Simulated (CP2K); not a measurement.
# Near-edge X-ray absorption of fumaronitrile by TDDFT, part 2 of 2

Aim: the absorption lines of gas-phase fumaronitrile (C K edge), atom by atom, and how they depend on functional, basis and the core-level correction.

CP2K 2026.2; core excitations of fumaronitrile by linear-response TDDFT with core-valence separation.

So far. Step 2 (Relaxing the start structure): The optimisation converged. Bond lengths (Å): N1–C2 1.169, C2–C3 1.422, C3–C4 1.354, C4–C5 1.422, C5–N6 1.169, C–H 1.091. Step 4 (GW2X correction, C K edge): Against PBEh(45%) in aug-cc-pVDZ, the leading lines move by +6.57 eV (C2, to 288.10) and +5.83 eV (C3, to 286.79).

## 5. Another functional, C K edge

Level of this step: core excitations by linear-response TDDFT with core-valence separation, all-electron GAPW, PBE (CP2K).

Changed: functional from PBEh(45%) to PBE.

run.inp reads:

```
&GLOBAL
  PROJECT mol
  RUN_TYPE ENERGY
  PRINT_LEVEL LOW
  PREFERRED_DIAG_LIBRARY SCALAPACK
&END GLOBAL
&FORCE_EVAL
  &DFT
    BASIS_SET_FILE_NAME EMSL_BASIS_SETS
    POTENTIAL_FILE_NAME POTENTIAL
    AUTO_BASIS RI_XAS MEDIUM
    CHARGE 0
    &MGRID
      CUTOFF 300
      REL_CUTOFF 50
      NGRIDS 5
    &END MGRID
    &QS
      METHOD GAPW
    &END QS
    &POISSON
      PERIODIC NONE
      PSOLVER WAVELET
    &END POISSON
    &SCF
      SCF_GUESS ATOMIC
      EPS_SCF 1.0E-07
      MAX_SCF 60
    &END SCF
    &XC
      &XC_FUNCTIONAL
        &PBE
        &END PBE
      &END XC_FUNCTIONAL
    &END XC
    &XAS_TDP
      &DONOR_STATES
        DEFINE_EXCITED BY_INDEX
        ATOM_LIST 2 3
        STATE_TYPES 1s 1s
        N_SEARCH 6
        LOCALIZE
      &END DONOR_STATES
      TAMM_DANCOFF T
      N_EXCITED 30
      GRID C 150 200
      &KERNEL
        RI_REGION 3
        &XC_FUNCTIONAL
          &PBE
          &END PBE
        &END XC_FUNCTIONAL
      &END KERNEL
    &END XAS_TDP
    &LOCALIZE
    &END LOCALIZE
  &END DFT
  &SUBSYS
    &CELL
      ABC 14 14 14
      PERIODIC NONE
    &END CELL
    &TOPOLOGY
      &CENTER_COORDINATES
      &END CENTER_COORDINATES
    &END TOPOLOGY
    &COORD
      N     2.966510    0.537879   -0.180643
      C     1.866681    0.203036    0.029859
      C     0.545664   -0.233133    0.326191
      C    -0.545664    0.233134   -0.326191
      C    -1.866681   -0.203036   -0.029859
      N    -2.966510   -0.537879    0.180643
      H     0.445609   -0.975562    1.119656
      H    -0.445609    0.975562   -1.119656
    &END COORD
    &KIND N
      BASIS_SET aug-cc-pVDZ
      POTENTIAL ALL
    &END KIND
    &KIND C
      BASIS_SET aug-cc-pVDZ
      POTENTIAL ALL
    &END KIND
    &KIND H
      BASIS_SET aug-cc-pVDZ
      POTENTIAL ALL
    &END KIND
  &END SUBSYS
&END FORCE_EVAL
```

Launch:

```bash
OMP_NUM_THREADS=2 cp2k.psmp -i run.inp -o run.out
```

Numbers of over 12 decimals in the logs are rounded to 6 here.

Log:

```text
 [... SCF ...]
 Total energy:                                              -262.787891
 [...]
  # Start of calculations for donor state of type 1s for atom   2 of kind C
    The following localized MO(s) have been associated with the donor state(s)
    based on the overlap with the components of a minimal STO basis:
                                             Spin   MO index     overlap(sum)
                                                1          5          0.99448
[...]
Mulliken population analysis retricted to the associated MO(s) yields:
                                                  Spin  MO index     charge
                                                     1         3      0.975
    Calculations done:
    First singlet XAS excitation energy (eV):                267.996740
  !===========================================================================!
  !     End of TDDFPT driven X-rays absorption spectroscopy calculations      !
  !===========================================================================!
 ENERGY| Total FORCE_EVAL ( QS ) energy [hartree]           -262.787891
```

Run time: 60 s. Hardware: 2 threads of Arm Neoverse V1, shared host; peak memory 1.4 GiB; 95 s of CPU time.

Against PBEh(45%) in aug-cc-pVDZ, the leading lines move by -14.27 eV (C2, to 267.26) and -12.96 eV (C3, to 268.00); the strength of C2's goes from 0.0219 to 0.0021, so the two may not be the same state. The next line of C2 over the strength cut lies 2.62 eV higher, against 0.93.

## 6. Another basis, C K edge

Changed: basis from aug-cc-pVDZ to 6-31G*.

run.inp reads:

```
&GLOBAL
  PROJECT mol
  RUN_TYPE ENERGY
  PRINT_LEVEL LOW
  PREFERRED_DIAG_LIBRARY SCALAPACK
&END GLOBAL
&FORCE_EVAL
  &DFT
    BASIS_SET_FILE_NAME EMSL_BASIS_SETS
    POTENTIAL_FILE_NAME POTENTIAL
    AUTO_BASIS RI_XAS MEDIUM
    CHARGE 0
    &MGRID
      CUTOFF 300
      REL_CUTOFF 50
      NGRIDS 5
    &END MGRID
    &QS
      METHOD GAPW
    &END QS
    &POISSON
      PERIODIC NONE
      PSOLVER WAVELET
    &END POISSON
    &SCF
      SCF_GUESS ATOMIC
      EPS_SCF 1.0E-07
      MAX_SCF 60
    &END SCF
    &XC
      &XC_FUNCTIONAL
        &HYB_GGA_XC_PBEH
          _BETA 0.45
        &END HYB_GGA_XC_PBEH
      &END XC_FUNCTIONAL
      &HF
        FRACTION 0.45
        &MEMORY
          MAX_MEMORY 3600
        &END MEMORY
      &END HF
    &END XC
    &XAS_TDP
      &DONOR_STATES
        DEFINE_EXCITED BY_INDEX
        ATOM_LIST 2 3
        STATE_TYPES 1s 1s
        N_SEARCH 6
        LOCALIZE
      &END DONOR_STATES
      TAMM_DANCOFF T
      N_EXCITED 30
      GRID C 150 200
      &KERNEL
        RI_REGION 3
        &XC_FUNCTIONAL
          &HYB_GGA_XC_PBEH
            _BETA 0.45
          &END HYB_GGA_XC_PBEH
        &END XC_FUNCTIONAL
        &EXACT_EXCHANGE
          FRACTION 0.45
        &END EXACT_EXCHANGE
      &END KERNEL
    &END XAS_TDP
    &LOCALIZE
    &END LOCALIZE
  &END DFT
  &SUBSYS
    &CELL
      ABC 14 14 14
      PERIODIC NONE
    &END CELL
    &TOPOLOGY
      &CENTER_COORDINATES
      &END CENTER_COORDINATES
    &END TOPOLOGY
    &COORD
      N     2.966510    0.537879   -0.180643
      C     1.866681    0.203036    0.029859
      C     0.545664   -0.233133    0.326191
      C    -0.545664    0.233134   -0.326191
      C    -1.866681   -0.203036   -0.029859
      N    -2.966510   -0.537879    0.180643
      H     0.445609   -0.975562    1.119656
      H    -0.445609    0.975562   -1.119656
    &END COORD
    &KIND N
      BASIS_SET 6-31G*
      POTENTIAL ALL
    &END KIND
    &KIND C
      BASIS_SET 6-31G*
      POTENTIAL ALL
    &END KIND
    &KIND H
      BASIS_SET 6-31G*
      POTENTIAL ALL
    &END KIND
  &END SUBSYS
&END FORCE_EVAL
```

Log:

```text
 [... SCF ...]
 Total energy:                                              -262.755226
 [...]
  # Start of calculations for donor state of type 1s for atom   2 of kind C
    The following localized MO(s) have been associated with the donor state(s)
    based on the overlap with the components of a minimal STO basis:
                                             Spin   MO index     overlap(sum)
                                                1          6          1.00041
[...]
Mulliken population analysis retricted to the associated MO(s) yields:
                                                  Spin  MO index     charge
                                                     1         3      0.998
    Calculations done:
    First singlet XAS excitation energy (eV):                280.934857
  !===========================================================================!
  !     End of TDDFPT driven X-rays absorption spectroscopy calculations      !
  !===========================================================================!
 ENERGY| Total FORCE_EVAL ( QS ) energy [hartree]           -262.755226
```

It took 42 s on 2 threads; peak memory 1.5 GiB; 64 s of CPU time.

Against PBEh(45%) in aug-cc-pVDZ, the leading lines move by +0.03 eV (C2, to 281.56) and -0.02 eV (C3, to 280.94).

| atom | energy (eV) | states | strength, one atom |
| --- | --- | --- | --- |
| C2 (bonded to C and N), 2 alike | 281.56 | 1 | 0.0215 |
|  | 282.48 | 1 | 0.0547 |
|  | 285.22 | 1 | 0.0439 |
|  | 286.57 | 1 | 0.0050 |
| C3 (bonded to 2 C and H), 2 alike | 280.94 | 1 | 0.0455 |
|  | 285.66 | 1 | 0.0049 |
|  | 286.75 | 1 | 0.0025 |
|  | 287.55 | 1 | 0.0153 |

## 7. Scalar relativity, C K edge

Changed: relativity from none to ZORA.

run.inp reads:

```
&GLOBAL
  PROJECT mol
  RUN_TYPE ENERGY
  PRINT_LEVEL LOW
  PREFERRED_DIAG_LIBRARY SCALAPACK
&END GLOBAL
&FORCE_EVAL
  &DFT
    BASIS_SET_FILE_NAME EMSL_BASIS_SETS
    POTENTIAL_FILE_NAME POTENTIAL
    AUTO_BASIS RI_XAS MEDIUM
    CHARGE 0
    &MGRID
      CUTOFF 300
      REL_CUTOFF 50
      NGRIDS 5
    &END MGRID
    &QS
      METHOD GAPW
    &END QS
    &POISSON
      PERIODIC NONE
      PSOLVER WAVELET
    &END POISSON
    &SCF
      SCF_GUESS ATOMIC
      EPS_SCF 1.0E-07
      MAX_SCF 60
    &END SCF
    &RELATIVISTIC
      METHOD ZORA
      ZORA_TYPE MP
      TRANSFORMATION ATOM
    &END RELATIVISTIC
    &XC
      &XC_FUNCTIONAL
        &HYB_GGA_XC_PBEH
          _BETA 0.45
        &END HYB_GGA_XC_PBEH
      &END XC_FUNCTIONAL
      &HF
        FRACTION 0.45
        &MEMORY
          MAX_MEMORY 3600
        &END MEMORY
      &END HF
    &END XC
    &XAS_TDP
      &DONOR_STATES
        DEFINE_EXCITED BY_INDEX
        ATOM_LIST 2 3
        STATE_TYPES 1s 1s
        N_SEARCH 6
        LOCALIZE
      &END DONOR_STATES
      TAMM_DANCOFF T
      N_EXCITED 30
      GRID C 150 200
      &KERNEL
        RI_REGION 3
        &XC_FUNCTIONAL
          &HYB_GGA_XC_PBEH
            _BETA 0.45
          &END HYB_GGA_XC_PBEH
        &END XC_FUNCTIONAL
        &EXACT_EXCHANGE
          FRACTION 0.45
        &END EXACT_EXCHANGE
      &END KERNEL
    &END XAS_TDP
    &LOCALIZE
    &END LOCALIZE
  &END DFT
  &SUBSYS
    &CELL
      ABC 14 14 14
      PERIODIC NONE
    &END CELL
    &TOPOLOGY
      &CENTER_COORDINATES
      &END CENTER_COORDINATES
    &END TOPOLOGY
    &COORD
      N     2.966510    0.537879   -0.180643
      C     1.866681    0.203036    0.029859
      C     0.545664   -0.233133    0.326191
      C    -0.545664    0.233134   -0.326191
      C    -1.866681   -0.203036   -0.029859
      N    -2.966510   -0.537879    0.180643
      H     0.445609   -0.975562    1.119656
      H    -0.445609    0.975562   -1.119656
    &END COORD
    &KIND N
      BASIS_SET aug-cc-pVDZ
      POTENTIAL ALL
    &END KIND
    &KIND C
      BASIS_SET aug-cc-pVDZ
      POTENTIAL ALL
    &END KIND
    &KIND H
      BASIS_SET aug-cc-pVDZ
      POTENTIAL ALL
    &END KIND
  &END SUBSYS
&END FORCE_EVAL
```

Log:

```text
 [... SCF ...]
 Total energy:                                              -262.955734
 [...]
  # Start of calculations for donor state of type 1s for atom   2 of kind C
    The following localized MO(s) have been associated with the donor state(s)
    based on the overlap with the components of a minimal STO basis:
                                             Spin   MO index     overlap(sum)
                                                1          5          0.99118
[...]
Mulliken population analysis retricted to the associated MO(s) yields:
                                                  Spin  MO index     charge
                                                     1         3      0.969
    Calculations done:
    First singlet XAS excitation energy (eV):                281.211673
  !===========================================================================!
  !     End of TDDFPT driven X-rays absorption spectroscopy calculations      !
  !===========================================================================!
 ENERGY| Total FORCE_EVAL ( QS ) energy [hartree]           -262.955734
```

It took 70 s on 2 threads; peak memory 1.9 GiB.

Against PBEh(45%) in aug-cc-pVDZ, the leading lines move by +0.30 eV (C2, to 281.83) and +0.25 eV (C3, to 281.21).

## 8. Another input, C K edge

In this try the input is made faulty on purpose, to show what that does.

run.inp reads:

```
&GLOBAL
  PROJECT mol
  RUN_TYPE ENERGY
  PRINT_LEVEL LOW
  PREFERRED_DIAG_LIBRARY SCALAPACK
&END GLOBAL
&FORCE_EVAL
  &DFT
    BASIS_SET_FILE_NAME EMSL_BASIS_SETS
    POTENTIAL_FILE_NAME POTENTIAL
    AUTO_BASIS RI_XAS MEDIUM
    CHARGE 0
    &MGRID
      CUTOFF 300
      REL_CUTOFF 50
      NGRIDS 5
    &END MGRID
    &QS
      METHOD GAPW
    &END QS
    &POISSON
      PERIODIC NONE
      PSOLVER WAVELET
    &END POISSON
    &SCF
      SCF_GUESS ATOMIC
      EPS_SCF 1.0E-07
      MAX_SCF 60
    &END SCF
    &XC
      &XC_FUNCTIONAL
        &HYB_GGA_XC_PBEH
          _BETA 0.45
        &END HYB_GGA_XC_PBEH
      &END XC_FUNCTIONAL
      &HF
        FRACTION 0.45
        &MEMORY
          MAX_MEMORY 3600
        &END MEMORY
      &END HF
    &END XC
    &XAS_TDP
      &DONOR_STATES
        DEFINE_EXCITED BY_INDEX
        ATOM_LIST 2 3
        STATE_TYPES 1s 1s
        N_SEARCH 6
        LOCALIZE
      &END DONOR_STATES
      TAMM_DANCOFF T
      N_EXCITED 30
      GRID C 150 200
      &KERNEL
        RI_REGION 3
        &XC_FUNCTIONAL
          &HYB_GGA_XC_PBEH
            _BETA 0.45
          &END HYB_GGA_XC_PBEH
        &END XC_FUNCTIONAL
        &EXACT_EXCHANGE
          FRACTION 0.45
        &END EXACT_EXCHANGE
      &END KERNEL
    &END XAS_TDP
    &LOCALIZE
    &END LOCALIZE
  &END DFT
  &SUBSYS
    &CELL
      ABC 8 8 8
      PERIODIC NONE
    &END CELL
    &TOPOLOGY
      &CENTER_COORDINATES
      &END CENTER_COORDINATES
    &END TOPOLOGY
    &COORD
      N     2.966510    0.537879   -0.180643
      C     1.866681    0.203036    0.029859
      C     0.545664   -0.233133    0.326191
      C    -0.545664    0.233134   -0.326191
      C    -1.866681   -0.203036   -0.029859
      N    -2.966510   -0.537879    0.180643
      H     0.445609   -0.975562    1.119656
      H    -0.445609    0.975562   -1.119656
    &END COORD
    &KIND N
      BASIS_SET aug-cc-pVDZ
      POTENTIAL ALL
    &END KIND
    &KIND C
      BASIS_SET aug-cc-pVDZ
      POTENTIAL ALL
    &END KIND
    &KIND H
      BASIS_SET aug-cc-pVDZ
      POTENTIAL ALL
    &END KIND
  &END SUBSYS
&END FORCE_EVAL
```

Log:

```text
 [... SCF ...]
 *** WARNING in pw/ps_wavelet_methods.F:234 :: Density non-zero on the ***
 *** edges of the unit cell: wrong results in WAVELET solver           ***
 *** WARNING in pw/ps_wavelet_methods.F:234 :: Density non-zero on the ***
 *** edges of the unit cell: wrong results in WAVELET solver           ***
 *** WARNING in pw/ps_wavelet_methods.F:234 :: Density non-zero on the ***
 *** edges of the unit cell: wrong results in WAVELET solver           ***
 *** WARNING in pw/ps_wavelet_methods.F:234 :: Density non-zero on the ***
[...]
Mulliken population analysis retricted to the associated MO(s) yields:
                                                  Spin  MO index     charge
                                                     1         4      0.983
    Calculations done:
    First singlet XAS excitation energy (eV):                280.907885
  !===========================================================================!
  !     End of TDDFPT driven X-rays absorption spectroscopy calculations      !
  !===========================================================================!
 ENERGY| Total FORCE_EVAL ( QS ) energy [hartree]           -262.834206
[key lines of the parts left out:]
Total energy:                                              -262.834206
```

Wall time 50 s (2 threads); peak memory 1.1 GiB; 91 s of CPU time.

The input has a fault: the box is far too small for the diffuse states. Against PBEh(45%) in aug-cc-pVDZ, the leading lines move by -1.32 eV (C2, to 280.21) and -0.05 eV (C3, to 280.91); the strength of C2's goes from 0.0219 to 0.0170. The next line of C2 over the strength cut lies 1.33 eV higher, against 0.93.

| atom | energy (eV) | states | strength, one atom |
| --- | --- | --- | --- |
| C2 (bonded to C and N), 2 alike | 280.21 | 1 | 0.0170 |
|  | 281.54 | 1 | 0.0049 |
|  | 281.94 | 1 | 0.0190 |
|  | 283.00 | 1 | 0.0428 |
| C3 (bonded to 2 C and H), 2 alike | 280.91 | 1 | 0.0427 |
|  | 281.87 | 1 | 0.0036 |
|  | 285.61 | 1 | 0.0055 |
|  | 286.54 | 1 | 0.0017 |

## 9. The C K edge level by level

| level | exact exchange (%) | C2 (eV) | C3 (eV) |
| --- | --- | --- | --- |
| PBE | 0 | 267.26 | 268.00 |
| PBEh(45%) | 45 | 281.53 | 280.96 |
| PBEh(45%) + GW2X | 45 | 288.10 | 286.79 |

Leading lines.

## 10. Summary of results

| Item | Value |
| --- | --- |
| C 1s ionisation energy, PBEh(45%) + GW2X | C2 294.71 and C3 294.66 eV |
| C K edge, leading lines, PBEh(45%) + GW2X | C2 288.10 eV and C3 286.79 eV |

What this shows: ZORA raises the C K line by 0.30 eV in this basis. At the C K edge the leading line of C2 moves from 267.3 eV (PBE) to 281.5 eV (PBEh(45%)); with GW2X it lies at 288.1 eV (PBEh(45%)). At PBEh(45%) + GW2X the leading lines run from C3 (bonded to 2 C and H) to C2 (bonded to C and N) over 1.31 eV. Lines are vertical, at one geometry, with no vibrational structure. GW2X ionisation energies and lines can be off by 1 to 2 eV either way, and a good line position may hide errors that cancel. These values hold no scalar relativity, about 0.1 eV for C 1s. Rydberg lines, and the discretised continuum above threshold, depend on the basis and the box.

[Banner, clock and machine lines of the logs are left out without a mark of their own.]

[Logs are printed without paths, hosts, clocks, repeated set-up lines and the standing remarks that a program may print on its own settings, such as how far it seeks lower states.]

[Hosts, paths, dates, database ids (printed as entryN), source tags and the programs' standing remarks are cut or masked in the printed files.]
